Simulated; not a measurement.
## From PBEsol to G0W0: WSeTe/WSeTe (multilayer of trigonal-prismatic sheets)

Wanted: the fundamental gap of WSeTe/WSeTe (multilayer of trigonal-prismatic sheets) with a many-body correction, and what it costs.

Calculated with an electronic-structure code; PBEsol, then G0W0 on it, plane waves, PAW.

### Step 1. The structure

The cell holds 6 atoms: 2 W, 2 Se and 2 Te. Its edges and angles: a = 3.435 Å, b = 3.435 Å, c = 47.500 Å, α = 90.0°, β = 90.0°, γ = 120.0°. Regions: layer 1 (WSeTe), 3 atoms (1 W, 1 Se and 1 Te); layer 2 (WSeTe), 3 atoms (1 W, 1 Se and 1 Te). Vacuum lies along c.

The start is a generated structure, not a measured one. At the settings of the band run the largest force is still 0.12 eV/Å. Spin-orbit coupling is left out unless a step names it. The Coulomb interaction is cut off across the vacuum.

### Step 2. Relaxation

A relaxation at this level of theory: leftover forces would pass straight into the levels.

This step: DFT, PBEsol-D3(BJ), plane waves, PAW; PAW set soft_1.

File input.yaml:

```yaml
crystal:
  lattice:
    - [3.435, 0.0, 0.0]
    - [-1.7175, 2.974797262, 0.0]
    - [0.0, 0.0, 47.5]
  atoms:
    - { symbol: W, position: [0.3333333333, 0.6666666667, 0.4296842105] }
    - { symbol: Se, position: [0.6666666667, 0.3333333333, 0.4663157894] }
    - { symbol: Te, position: [0.6666666667, 0.3333333333, 0.3930526316] }
    - { symbol: W, position: [0.6666666667, 0.3333333333, 0.5703157895] }
    - { symbol: Se, position: [0.3333333333, 0.6666666667, 0.6069473684] }
    - { symbol: Te, position: [0.3333333333, 0.6666666667, 0.5336842106] }
  periodic: [true, true, false]
kpoints:
  mp_grid: { grid: [9, 9, 1] }
hamiltonian:
  xc: pbesol
  dispersion: d3bj
  pseudopotentials: { kind: paw, paw: { folder: soft_1 }, xc_functional: pbe }
scf:
  occupations: { method: fermi_dirac, width: 0.02 }
relax:
  f_tol: 0.01
  max_steps: 100
  cell: {}
```

Command:

```sh
$ dft run input.yaml --threads 4 --pin off --max-ram 17510MiB --backend cpu --events-out ev --progress --plain --runs-dir out
```

Numbers of over 12 decimals in the logs are rounded to 6 here.

The log of the run:

```text
Engine: dft, aarch64-unknown-linux-gnu
Pseudopotentials: kind: paw
Pseudopotential: W, paw, valence charge 14, recommended cutoff 420 eV (normal), soft_1/W.paw
Pseudopotential: Se, paw, valence charge 16, recommended cutoff 420 eV (normal), soft_1/Se.paw
Pseudopotential: Te, paw, valence charge 16, recommended cutoff 420 eV (normal), soft_1/Te.paw
Functional definition: PBEsol
  exchange = pbesol_x
  correlation = pbesol_c
Crystal: 6 atoms, lattice volume = 485.375 Å³
Basis set: ecut = 420 eV, 9447 PW (Γ), exchange–correlation on 48×48×640 points (8 copies of the dense FFT grid, shifted against one another)
Bands: 56, of which v1, the nominal top of the filled ones, is band 46 counted from 1 (45 counted from 0)
Symmetry: 6 space group operations
Space group: P3m1 (ITA 156), of the structure as read, at distance tolerance 7.9e-5 Å
k-points: 12 of 81 (time reversal used)
Non-local potential: W, projectors of the file, l = 0: 3, l = 1: 2, l = 2: 2, l = 3: 1
Non-local potential: Se, projectors of the file, l = 0: 2, l = 1: 2, l = 2: 3, l = 3: 1
Non-local potential: Te, projectors of the file, l = 0: 2, l = 1: 2, l = 2: 2, l = 3: 1
PAW form: soft (Blöchl's): semilocal exchange-correlation on the pseudo side does not see the compensation charge
PAW frozen core: W, regenerated for the run's functional, and the local potential with it (the file was generated under x = pbe(κ = 0.804, μ = 0.219515), c = pbe(β = 0.066725))
PAW frozen core: Se, regenerated for the run's functional, and the local potential with it (the file was generated under x = pbe(κ = 0.804, μ = 0.219515), c = pbe(β = 0.066725))
PAW frozen core: Te, regenerated for the run's functional, and the local potential with it (the file was generated under x = pbe(κ = 0.804, μ = 0.219515), c = pbe(β = 0.066725))
PAW one-centre angular grid: W, 590 points (default); XC on 64 Gauss nodes
PAW one-centre angular grid: Se, 590 points (default); XC on 64 Gauss nodes
PAW one-centre angular grid: Te, 590 points (default); XC on 64 Gauss nodes
Initial density: superposition of atomic densities (neutral atoms: chi_scale 0, normalization atom)
Initial wavefunctions: pseudopotential atomic-orbital guess
Functional: x = pbesol(κ = 0.804, μ = 0.123457), c = pbesol(β = 0.046)
SCF iter   1: F=—  HF=-45171.245188 eV  |F-HF|=—  |Δ(HF+E_count)|=         —  Δρ=1.64e-2  dr2=3.16e0  ethr=3.10e-3  ⟨swp⟩=17.2  Hψ=4297  notcnv=0
preconditioner: auto → Resta (q_TF=auto, 2.068 Å⁻¹)  ε∞=2.5  [insulator: Δε(μ)=0.937 eV  Ē_g=8.278 eV  σ=0.020 eV  W_gap=1.00  n_scr=30 (ndim 8)  ℏωp=10.1 eV  f_vac=0.704  D(μ)=0.00/eV (n_scr^D=0)  ε∞_Penn≈2.5  vacuum switching on, ρ_ref=5.0e-3 e/Å³]
SCF iter   2: F=—  HF=-45170.758228 eV  |F-HF|=—  |Δ(HF+E_count)|=   4.87e-1  Δρ=1.06e-2  dr2=1.72e0  ethr=3.10e-3  ⟨swp⟩=4.1  Hψ=1271  notcnv=0  defer=29
SCF iter   3: F=—  HF=-45170.667686 eV  |F-HF|=—  |Δ(HF+E_count)|=   9.05e-2  Δρ=6.05e-3  dr2=1.38e0  ethr=1.87e-3  ⟨swp⟩=4.4  Hψ=1327  notcnv=0  defer=39
SCF iter   4: F=—  HF=-45170.560432 eV  |F-HF|=—  |Δ(HF+E_count)|=   1.07e-1  Δρ=3.03e-3  dr2=2.39e-1  ethr=1.51e-3  ⟨swp⟩=3.9  Hψ=1255  notcnv=0  defer=38
SCF iter   5: F=—  HF=-45170.539513 eV  |F-HF|=—  |Δ(HF+E_count)|=   2.09e-2  Δρ=1.40e-3  dr2=7.68e-3  ethr=2.59e-4  ⟨swp⟩=3.3  Hψ=1050  notcnv=0  defer=38
SCF iter   6: F=—  HF=-45170.539091 eV  |F-HF|=—  |Δ(HF+E_count)|=   4.22e-4  Δρ=3.00e-4  dr2=5.09e-4  ethr=8.34e-6  ⟨swp⟩=3.6  Hψ=1502  notcnv=0  defer=40
SCF iter   7: F=—  HF=-45170.539298 eV  |F-HF|=—  |Δ(HF+E_count)|=   2.07e-4  Δρ=1.78e-4  dr2=7.67e-4  ethr=5.53e-7  ⟨swp⟩=3.5  Hψ=1400  notcnv=0  defer=40
SCF iter   8: F=—  HF=-45170.539288 eV  |F-HF|=—  |Δ(HF+E_count)|=   9.97e-6  Δρ=8.28e-5  dr2=2.26e-4  ethr=5.53e-7  ⟨swp⟩=2.9  Hψ=952  notcnv=0  defer=40
SCF iter   9: F=—  HF=-45170.539293 eV  |F-HF|=—  |Δ(HF+E_count)|=   4.64e-6  Δρ=5.47e-5  dr2=5.90e-5  ethr=2.45e-7  ⟨swp⟩=2.8  Hψ=927  notcnv=0  defer=40
SCF iter  10: F=—  HF=-45170.539210 eV  |F-HF|=—  |Δ(HF+E_count)|=   8.32e-5  Δρ=1.73e-5  dr2=3.19e-6  ethr=6.42e-8  ⟨swp⟩=3.0  Hψ=941  notcnv=0  defer=40
SCF iter  11: F=—  HF=-45170.539211 eV  |F-HF|=—  |Δ(HF+E_count)|=   1.47e-6  Δρ=7.43e-6  dr2=5.63e-7  ethr=3.47e-9  ⟨swp⟩=3.8  Hψ=1122  notcnv=0  defer=40
SCF iter  12: F=—  HF=-45170.539212 eV  |F-HF|=—  |Δ(HF+E_count)|=   5.13e-7  Δρ=2.79e-6  dr2=1.98e-7  ethr=6.12e-10  ⟨swp⟩=3.4  Hψ=1095  notcnv=0  defer=40
SCF iter  13: F=—  HF=-45170.539212 eV  |F-HF|=—  |Δ(HF+E_count)|=   4.46e-8  Δρ=1.90e-6  dr2=2.03e-7  ethr=1.09e-10  ⟨swp⟩=7.2  Hψ=2680  notcnv=0
SCF iter  14: F=-45170.539212 eV  HF=-45170.539212 eV  |F-HF|=1.69e-8  |Δ(HF+E_count)|=   3.77e-9  Δρ=1.20e-6  dr2=3.57e-8  ethr=1.09e-10  ⟨swp⟩=3.9  Hψ=2227  notcnv=0
SCF 1 converged in 14 iterations: F = -45170.539212 eV  dr2 = 3.57e-8
  greatest PAW one-centre occupation: 1.000 electrons in one spin orbital (limit 2), on the Se atom at site 1 (counted from 0), in its partial waves of l = 2
relax step   1: F+E_penalty+E_count = -45170.53921157 eV  Δ(F+E_penalty+E_count) = +0.000e0 eV  max|allowed force component| = 3.095e0 eV/Å  Δτ_max = 0.0000 Å  P = -6.985 N/m  Ω = 485.375 Å³  fix = [c, alpha, beta]  reactions: c +0.000 N/m  (14 SCF iters, dr2 threshold 1.00e-7 eV, accepted)
[... from here on, the SCF cycles and remarks between the steps are left out ...]
relax step   2: F+E_penalty+E_count = -45170.49219928 eV  Δ(F+E_penalty+E_count) = +4.701e-2 eV  max|allowed force component| = 3.777e0 eV/Å  Δτ_max = 0.1947 Å  P = -2.204 N/m  Ω = 472.522 Å³  energy of the carried Pulay correction = +9.130e-4 eV  fix = [c, alpha, beta]  (13 SCF iters, dr2 threshold 6.00e-7 eV, rejected (line search))
relax step   3: F+E_penalty+E_count = -45171.02540790 eV  Δ(F+E_penalty+E_count) = -4.862e-1 eV  max|allowed force component| = 5.096e-1 eV/Å  Δτ_max = 0.0956 Å  P = -5.408 N/m  Ω = 471.699 Å³  energy of the carried Pulay correction = +9.723e-4 eV  fix = [c, alpha, beta]  reactions: c -0.000 N/m  (17 SCF iters, accepted)
relax step   4: F+E_penalty+E_count = -45171.06850629 eV  Δ(F+E_penalty+E_count) = -4.310e-2 eV  max|allowed force component| = 1.738e-1 eV/Å  Δτ_max = 0.0533 Å  P = -3.034 N/m  Ω = 467.888 Å³  energy of the carried Pulay correction = +1.248e-3 eV  fix = [c, alpha, beta]  reactions: c -0.000 N/m  (8 SCF iters, dr2 threshold 6.00e-7 eV, accepted)
relax step   5: F+E_penalty+E_count = -45171.06975983 eV  Δ(F+E_penalty+E_count) = -1.254e-3 eV  max|allowed force component| = 4.254e-1 eV/Å  Δτ_max = 0.1454 Å  P = +1.221 N/m  Ω = 452.451 Å³  energy of the carried Pulay correction = +2.389e-3 eV  fix = [c, alpha, beta]  reactions: c +0.000 N/m  (10 SCF iters, dr2 threshold 6.00e-7 eV, accepted)
relax step   6: F+E_penalty+E_count = -45171.09579812 eV  Δ(F+E_penalty+E_count) = -2.604e-2 eV  max|allowed force component| = 1.073e-2 eV/Å  Δτ_max = 0.0738 Å  P = +0.188 N/m  Ω = 457.849 Å³  energy of the carried Pulay correction = +1.986e-3 eV  fix = [c, alpha, beta]  reactions: c +0.000 N/m  (10 SCF iters, dr2 threshold 6.00e-7 eV, accepted)
relax step   7: F+E_penalty+E_count = -45171.09592349 eV  Δ(F+E_penalty+E_count) = -1.254e-4 eV  max|allowed force component| = 1.078e-3 eV/Å  Δτ_max = 0.0061 Å  P = +0.006 N/m  Ω = 458.396 Å³  energy of the carried Pulay correction = +1.945e-3 eV  fix = [c, alpha, beta]  reactions: c +0.000 N/m  (8 SCF iters, dr2 threshold 2.17e-8 eV, accepted)
relax step   8: F+E_penalty+E_count = -45171.09401739 eV  Δ(F+E_penalty+E_count) = +1.906e-3 eV  max|allowed force component| = 1.408e-3 eV/Å  Δτ_max = 0.0000 Å  P = +0.002 N/m  Ω = 458.396 Å³  fix = [c, alpha, beta]  reactions: c +0.000 N/m  stress off target by 1.90e-3 N/m on what of the cell is left free  SCF on the basis re-selected at this cell (its energy is not comparable with the rows above)  (9 SCF iters)
basis re-selected at this cell: Δ(F+E_penalty+E_count) = +1.906e-3 eV, ΔP = -0.004 N/m vs the last step (what re-selecting the basis moved, of the pressure what is left beyond the Pulay correction that the steps carried, after the strain that the cell walked since its last selection, with what the two solves' SCF thresholds leave and, on support functions, any second-order correction that the steps lacked; it is no m [...]
SCF converged after 9 iterations
Free energy (F): -45171.094017 eV
Harris-Foulkes:  -45171.094017 eV  (|F-HF|=3.49e-10)
Internal energy: -45171.094017 eV  (E = F + TS)
E sigma→0 (E₀):  -45171.094017 eV
Fermi energy:    -4.222402 eV
--- Per-component energies (eV) ---
  E_band       = -3067.071990
  E_kinetic    = 1419.220921
  E_local      = -624954.735012  (includes V_loc(G=0)·N_el)
  E_nonlocal   = -611.531859
  E_hartree    = 311717.128539
  E_xc         = -947.248991
  E_vxc        = -851.171616  (∫ρ·V_xc dr)
  E_paw        = -30264.454674  (= ΣΔE_a)
  E_vpaw       = -1503.110665  (= ΣTr[D̂ρ^β])
  E_aug_tail   = -0.000271  (compensation charges beyond the density's cutoff)
  E_ewald      = 298469.861639
  E_disp       = -2.544551  (pairwise vdW)
  E_core_change = 3.210242  (= ΣΔE_core)
  E_smearing   = -0.000000  (= −TS)
  E_closure    = -0.000000  (closes the sum)
  Σ components = -45171.094017   (vs F -45171.094017, Δ=0.00e0)
--- Forces (eV/Å), atoms counted from 1 ---
  atom   1  W      0.00000000     0.00000000    -0.00038522
  atom   2  Se     0.00000000    -0.00000000    -0.00037234
  atom   3  Te     0.00000000    -0.00000000    -0.00129528
  atom   4  W      0.00000000    -0.00000000     0.00010815
  atom   5  Se     0.00000000     0.00000000     0.00140835
  atom   6  Te     0.00000000     0.00000000     0.00053786
  max |Σ_I F_I| component: 1.51e-6 eV/Å
--- 2D stress c σ (N/m, compression-positive) ---
        0.001903       0.000000       0.000000
        0.000000       0.001903      -0.000000
        0.000000      -0.000000       0.000000
  P = ½ c Tr σ = 0.0019 N/m
--- Relaxed structure (7 steps of the walk, 6 accepted, 1 SCFs on fresh bases) ---
  F+E_penalty+E_count = -45171.09401739 eV   max|allowed force component| = 1.408e-3 eV/Å   (the final SCF, on the basis selected at the relaxed cell)
  cell:  # Å, volume = 458.3959 Å³
    - [3.338169, 0.0, 0]
    - [-1.669084, 2.890939, 0]
    - [0, 0, 47.5]
  atoms:
    - { symbol: W, position: [0.333333, 0.666667, 0.433829] }
    - { symbol: Se, position: [0.666667, 0.333333, 0.468168] }
    - { symbol: Te, position: [0.666667, 0.333333, 0.394286] }
    - { symbol: W, position: [0.666667, 0.333333, 0.569676] }
    - { symbol: Se, position: [0.333333, 0.666667, 0.603984] }
    - { symbol: Te, position: [0.333333, 0.666667, 0.530057] }
```

Run time: 81 s. Hardware: 4 threads of Arm Neoverse V1, shared host; peak memory 1.1 GiB; 5.1 min of CPU time.

The steps of the relaxation:

| step | energy less that of the first step (eV) | largest force component (eV/Å) | volume (Å³) |
| --- | --- | --- | --- |
| 1 | 0.0000 | 3.0953 | 485.38 |
| 2 | 0.0470 | 3.7767 | 472.52 |
| 3 | -0.4862 | 0.5096 | 471.70 |
| 4 | -0.5293 | 0.1738 | 467.89 |
| 5 | -0.5305 | 0.4254 | 452.45 |
| 6 | -0.5566 | 0.0107 | 457.85 |
| 7 | -0.5567 | 0.0011 | 458.40 |
| 8* | -0.5548 | 0.0014 | 458.40 |

Relaxation steps marked * repeat the geometry before them on a plane-wave basis chosen anew for their cell, so energy and pressure can jump there. Relaxation step 2 was tried and not accepted.

Forces are held to the 6 operations that the run works with; a distortion that breaks them can't arise in this run.

| cell as run | before | after | change |
| --- | --- | --- | --- |
| a (Å) | 3.435 | 3.338 | -2.8 % |
| b (Å) | 3.435 | 3.338 | -2.8 % |

The atoms that moved most (Å, along periodic axes as changes of fractional coordinates times the final cell, across vacuum about the mean position):

| atom | dx | dy | dz | length |
| --- | --- | --- | --- | --- |
| W1 | 0.000 | 0.000 | 0.197 | 0.197 |
| Te6 | 0.000 | 0.000 | -0.172 | 0.172 |
| Se5 | 0.000 | 0.000 | -0.141 | 0.141 |
| Se2 | 0.000 | 0.000 | 0.088 | 0.088 |
| Te3 | 0.000 | 0.000 | 0.059 | 0.059 |
| W4 | 0.000 | 0.000 | -0.030 | 0.030 |

The relaxed structure:

```xyz
6
Lattice="3.3382 0.0000 0.0000 -1.6691 2.8909 0.0000 0.0000 0.0000 47.5000" Properties=species:S:1:pos:R:3
W     0.0000    1.9273   20.6069
Se    1.6691    0.9636   22.2380
Te    1.6691    0.9636   18.7286
W     1.6691    0.9636   27.0596
Se    0.0000    1.9273   28.6892
Te    0.0000    1.9273   25.1777
```

### Step 3. The PBEsol band structure

Levels along a band path, at the cheap level, show where the edges lie and whether the meshes to come will hold them.

This step: DFT, PBEsol, plane waves, PAW; PAW set soft_1.

The cell differs from the one that the last finished run ended in (c 47.500 → 43.100 Å).

File input.yaml:

```yaml
crystal:
  lattice:
    - [3.3381685481, 0.0, 0.0]
    - [-1.6690842741, 2.8909387648, 0.0]
    - [0.0, 0.0, 43.1]
  atoms:
    - { symbol: W, position: [0.3333333333, 0.6666666667, 0.4280270667] }
    - { symbol: Se, position: [0.6666666667, 0.3333333333, 0.4658716823] }
    - { symbol: Te, position: [0.6666666667, 0.3333333333, 0.3844473723] }
    - { symbol: W, position: [0.6666666667, 0.3333333333, 0.5777427497] }
    - { symbol: Se, position: [0.3333333333, 0.6666666667, 0.6155526277] }
    - { symbol: Te, position: [0.3333333333, 0.6666666667, 0.5340792622] }
  periodic: [true, true, false]
kpoints:
  mp_grid: { grid: [6, 6, 1] }
  band_path:
    path:
      - [0, 0, 0]
      - [0.5, 0, 0]
      - [0.3333333333333, 0.3333333333333, 0]
      - [0, 0, 0]
    npoints: 10
hamiltonian:
  xc: pbesol
  pseudopotentials: { kind: paw, paw: { folder: soft_1 }, xc_functional: pbe }
scf:
  occupations: { method: fermi_dirac, width: 0.02 }
  n_extra_bands: 6
output:
  eigenvalues: true
  forces: true
  stress: true
  write_density: true
  write_potential: true
  elf: true
  volumetric_format: npy
```

The log of the run:

```text
[...]
Crystal: 6 atoms, lattice volume = 415.934 Å³
Basis set: ecut = 420 eV, 8245 PW (Γ), exchange–correlation on 48×48×600 points (8 copies of the dense FFT grid, shifted against one another)
Bands: 52, of which v1, the nominal top of the filled ones, is band 46 counted from 1 (45 counted from 0)
Symmetry: 6 space group operations
[...]
k-points: 7 of 36 (time reversal used)
[...]
SCF iter   1: F=—  HF=-45169.463557 eV  |F-HF|=—  |Δ(HF+E_count)|=         —  Δρ=1.81e-2  dr2=5.39e0  ethr=3.10e-3  ⟨swp⟩=13.3  Hψ=2155  notcnv=0
[...]
SCF iter  15: F=-45168.546839 eV  HF=-45168.546839 eV  |F-HF|=2.67e-8  |Δ(HF+E_count)|=   1.60e-8  Δρ=2.35e-6  dr2=5.59e-8  ethr=1.09e-10  ⟨swp⟩=27.6  Hψ=4225  notcnv=0
SCF 1 converged in 15 iterations: F = -45168.546839 eV  dr2 = 5.59e-8
[...]
NSCF: frozen V_eff on 31 k-points
WARN: The output density's exchange-correlation potential varies sharply where the density is thin. Do not read a vacuum level from v_tot or v_xc, or from such a field of the output density. On a cell that repeats whose density bears no net charge and no dipole along the vacuum's axis use v_es (v_loc + v_h of the components); under efield.dipole_correction with no amplitude use v_es + v_field, which holds any externa [...]
SCF converged after 15 iterations
Free energy (F): -45168.546839 eV
[...]
Internal energy: -45168.546839 eV  (E = F + TS)
E sigma→0 (E₀):  -45168.546839 eV
Fermi energy:    -4.241965 eV
[...]
--- Forces (eV/Å), atoms counted from 1 ---
  atom   1  W      0.00000000     0.00000000    -0.08874885
  atom   2  Se    -0.00000000     0.00000000    -0.03354498
  atom   3  Te    -0.00000000     0.00000000    -0.12060320
  atom   4  W      0.00000000     0.00000000     0.10135500
  atom   5  Se     0.00000000     0.00000000     0.08900874
  atom   6  Te     0.00000000    -0.00000000     0.05255414
  max |Σ_I F_I| component: 2.09e-5 eV/Å
--- 2D stress c σ (N/m, compression-positive) ---
        4.359870      -0.000000       0.000000
       -0.000000       4.359870       0.000000
        0.000000       0.000000       0.000000
  P = ½ c Tr σ = 4.3599 N/m
--- Band table (eV; the first three rows and the last of 7) ---
  k-point 0: bands = [... 42 lower, -5.3869, -5.3869, -5.2930, -4.6617, -2.2156 (-2.2156°), -2.2156 (-2.2156°), -1.5846 (-1.5846°), -1.5846 (-1.5846°), ... 2 higher]
  k-point 1: bands = [... 42 lower, -6.0360, -5.7326, -5.3888, -5.1546, -2.9163, -2.5114, -2.3632, -2.2453, ... 2 higher]
  k-point 2: bands = [... 42 lower, -6.2610, -5.8972, -5.8409, -5.3393, -3.4136, -2.8903, -2.7938, -2.3208, ... 2 higher]
  k-point 6: bands = [... 42 lower, -7.3034, -6.7834, -5.2753, -4.7408, -3.5797, -3.0909, -3.0398, -2.1600, ... 2 higher]
  ° read free of the cell's end (the report's vacuum.weakly_bound_levels)
```

It took 18 s on 4 threads; peak memory 1.1 GiB; 68 s of CPU time.

Reading the cycles: dr2 is the Hartree energy of the density residual (eV), the measure of convergence; HF is the Harris–Foulkes estimate of the energy, which meets the free energy F at convergence.

Numbers from this step:

```yaml
filled_bands: 46
gap: 0.8185 eV
valence_top_at: Γ
conduction_bottom_at: k = (0.200, 0.200, 0.000)
least_direct_gap: 1.161 eV
cell_height: 43.1 Å
thickness_between_outer_atoms: 9.961 Å
ionisation_potential_top_face: 5.264 eV
electron_affinity_top_face: 4.446 eV
```

The gap is indirect, with the least direct gap 0.34 eV higher.

The electronic bands at the labelled points (eV, zero at the top of the highest nominally filled band):

| point | band 43 | band 44 | band 45 | band 46 | band 47 | band 48 | band 49 | band 50 |
| --- | --- | --- | --- | --- | --- | --- | --- | --- |
| Γ | -0.73 | -0.73 | -0.63 | 0.00 | 2.45 | 2.45 | 3.08 | 3.08 |
| halfway | -1.51 | -1.31 | -0.97 | -0.89 | 1.21 | 1.81 | 1.96 | 2.53 |
| M | -1.59 | -1.00 | -1.00 | -0.40 | 1.74 | 1.85 | 2.39 | 2.48 |
| halfway | -2.51 | -2.05 | -0.86 | -0.28 | 1.53 | 2.01 | 2.14 | 2.40 |
| K | -2.64 | -2.12 | -0.61 | -0.08 | 1.08 | 1.57 | 1.62 | 2.50 |
| halfway | -1.79 | -1.31 | -1.05 | -0.48 | 0.87 | 1.47 | 1.82 | 2.23 |
| Γ | -0.73 | -0.73 | -0.63 | 0.00 | 2.45 | 2.45 | 3.08 | 3.08 |

ELF in the ca plane at fractional y = 0.333, with atoms of Se and Te and W within 0.2 Å of it. It is the smooth field of the valence electrons, not physical close to the nuclei.

Ten even steps from '0' (0.00) to '9' (0.86), each cell a mean:
```
00000000146886545652237888872135565335533565
00000001369974212553257756995112343367763332
00000002479973001443257413896100132474374221
00000001479973102453257535995101233376574232
00000000258986334653247878983123454346753454
00000000024676556642235787741256566433334676
00000000001234444322322343211476556643346778
00000000000012333212321222101476555654446788
00000000002456556532223566421366656532235777
```
Columns run along c (16.0 Å, from fractional 0.26 to 0.63 of the cell), rows up along a (3.3 Å). Atoms in or near the plane, at fractional coordinates: Se at (0.47, 0.67), Te at (0.38, 0.67), W at (0.58, 0.67).

Electrostatic potential energy in the ca plane at fractional y = 0.333, with atoms of Se and Te and W within 0.2 Å of it. With pseudopotentials it is smooth inside the atoms' cores, unlike the true potential.

Ten even steps from '0' (-42 eV) to '9' (-1 eV), each cell a mean:
```
99999999999985213788887655799998888752247899
99999999999851451488886476479999998510005899
99999999999842994279984699569999998400003899
99999999999842783378985588579999998500004899
99999999999973121588887455589999888730026899
99999999999987556887778777899998778875578888
99999999999999888876568899999987557888888777
99999999999999999875468999999986447899998767
99999999999998778876678888999987667887788878
```
Columns run along c (16.0 Å, from fractional 0.26 to 0.63 of the cell; values clipped at the 3rd and 97th percentile), rows up along a (3.3 Å). Atoms in or near the plane, at fractional coordinates: Se at (0.47, 0.67), Te at (0.38, 0.67), W at (0.58, 0.67).

[end of part 1 of 2]

[Paths, hosts, dates, memory and timing lines, banners, echoed tables and standing remarks are left out of the program output.]

[Logs are printed without paths, hosts, clocks, repeated set-up lines and the standing remarks that a program may print on its own settings, such as how far it seeks lower states.]

[Runs of the session that timed out or met a known fault of the program may be left out.]

[Cells called generated may have been cut or substituted from an entry of the Crystallography Open Database or the Materials Project.]

[Hosts, paths, dates, database ids (printed as entryN), source tags and the programs' standing remarks are cut or masked in the printed files.]
